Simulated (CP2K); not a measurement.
Two runs for the C K edge of oxalic acid. Run A: CP2K XAS_TDP, all-electron GAPW, PBEh(45%), aug-cc-pVDZ, TDA, no relativity. Run B differs in one setting.

First lines with a strength over 0.0015. A:

| atom | energy (eV) | states | strength, one atom |
| --- | --- | --- | --- |
| C2 (bonded to C and 2 O), 2 alike | 283.16 | 1 | 0.0627 |
|  | 288.48 | 1 | 0.0224 |
|  | 288.69 | 1 | 0.0030 |
|  | 289.23 | 1 | 0.0100 |
|  | 290.37 | 1 | 0.0045 |

B:

| atom | energy (eV) | states | strength, one atom |
| --- | --- | --- | --- |
| C2 (bonded to C and 2 O), 2 alike | 283.27 | 1 | 0.0628 |
|  | 288.65 | 1 | 0.0218 |
|  | 289.76 | 1 | 0.0113 |
|  | 291.00 | 1 | 0.0296 |
|  | 291.82 | 1 | 0.0608 |

**Question.** Which was it: scalar relativity switched on, GW2X switched on, the basis, the functional?

The basis (basis from aug-cc-pVDZ to 6-31G*; the lines alone don't name the new value). A basis moves diffuse and continuum lines far more than the leading valence line. Against PBEh(45%) in aug-cc-pVDZ, the leading line moves by +0.11 eV, to 283.27 eV. The next line of C2 over the strength cut lies 5.38 eV higher, against 5.32.

What the underlying runs cost (CP2K, PBEh(45%), all-electron, C2H2O4, 8 atoms), all on 4 threads of Arm Neoverse V2, shared host:

| run | basis | wall time |
| --- | --- | --- |
| core-level spectrum | aug-cc-pVDZ | 28 s |
| core-level spectrum (altered settings) | 6-31G* | 19 s |

[Hosts, paths, dates, database ids (printed as entryN), source tags and the programs' standing remarks are cut or masked in the printed files.]
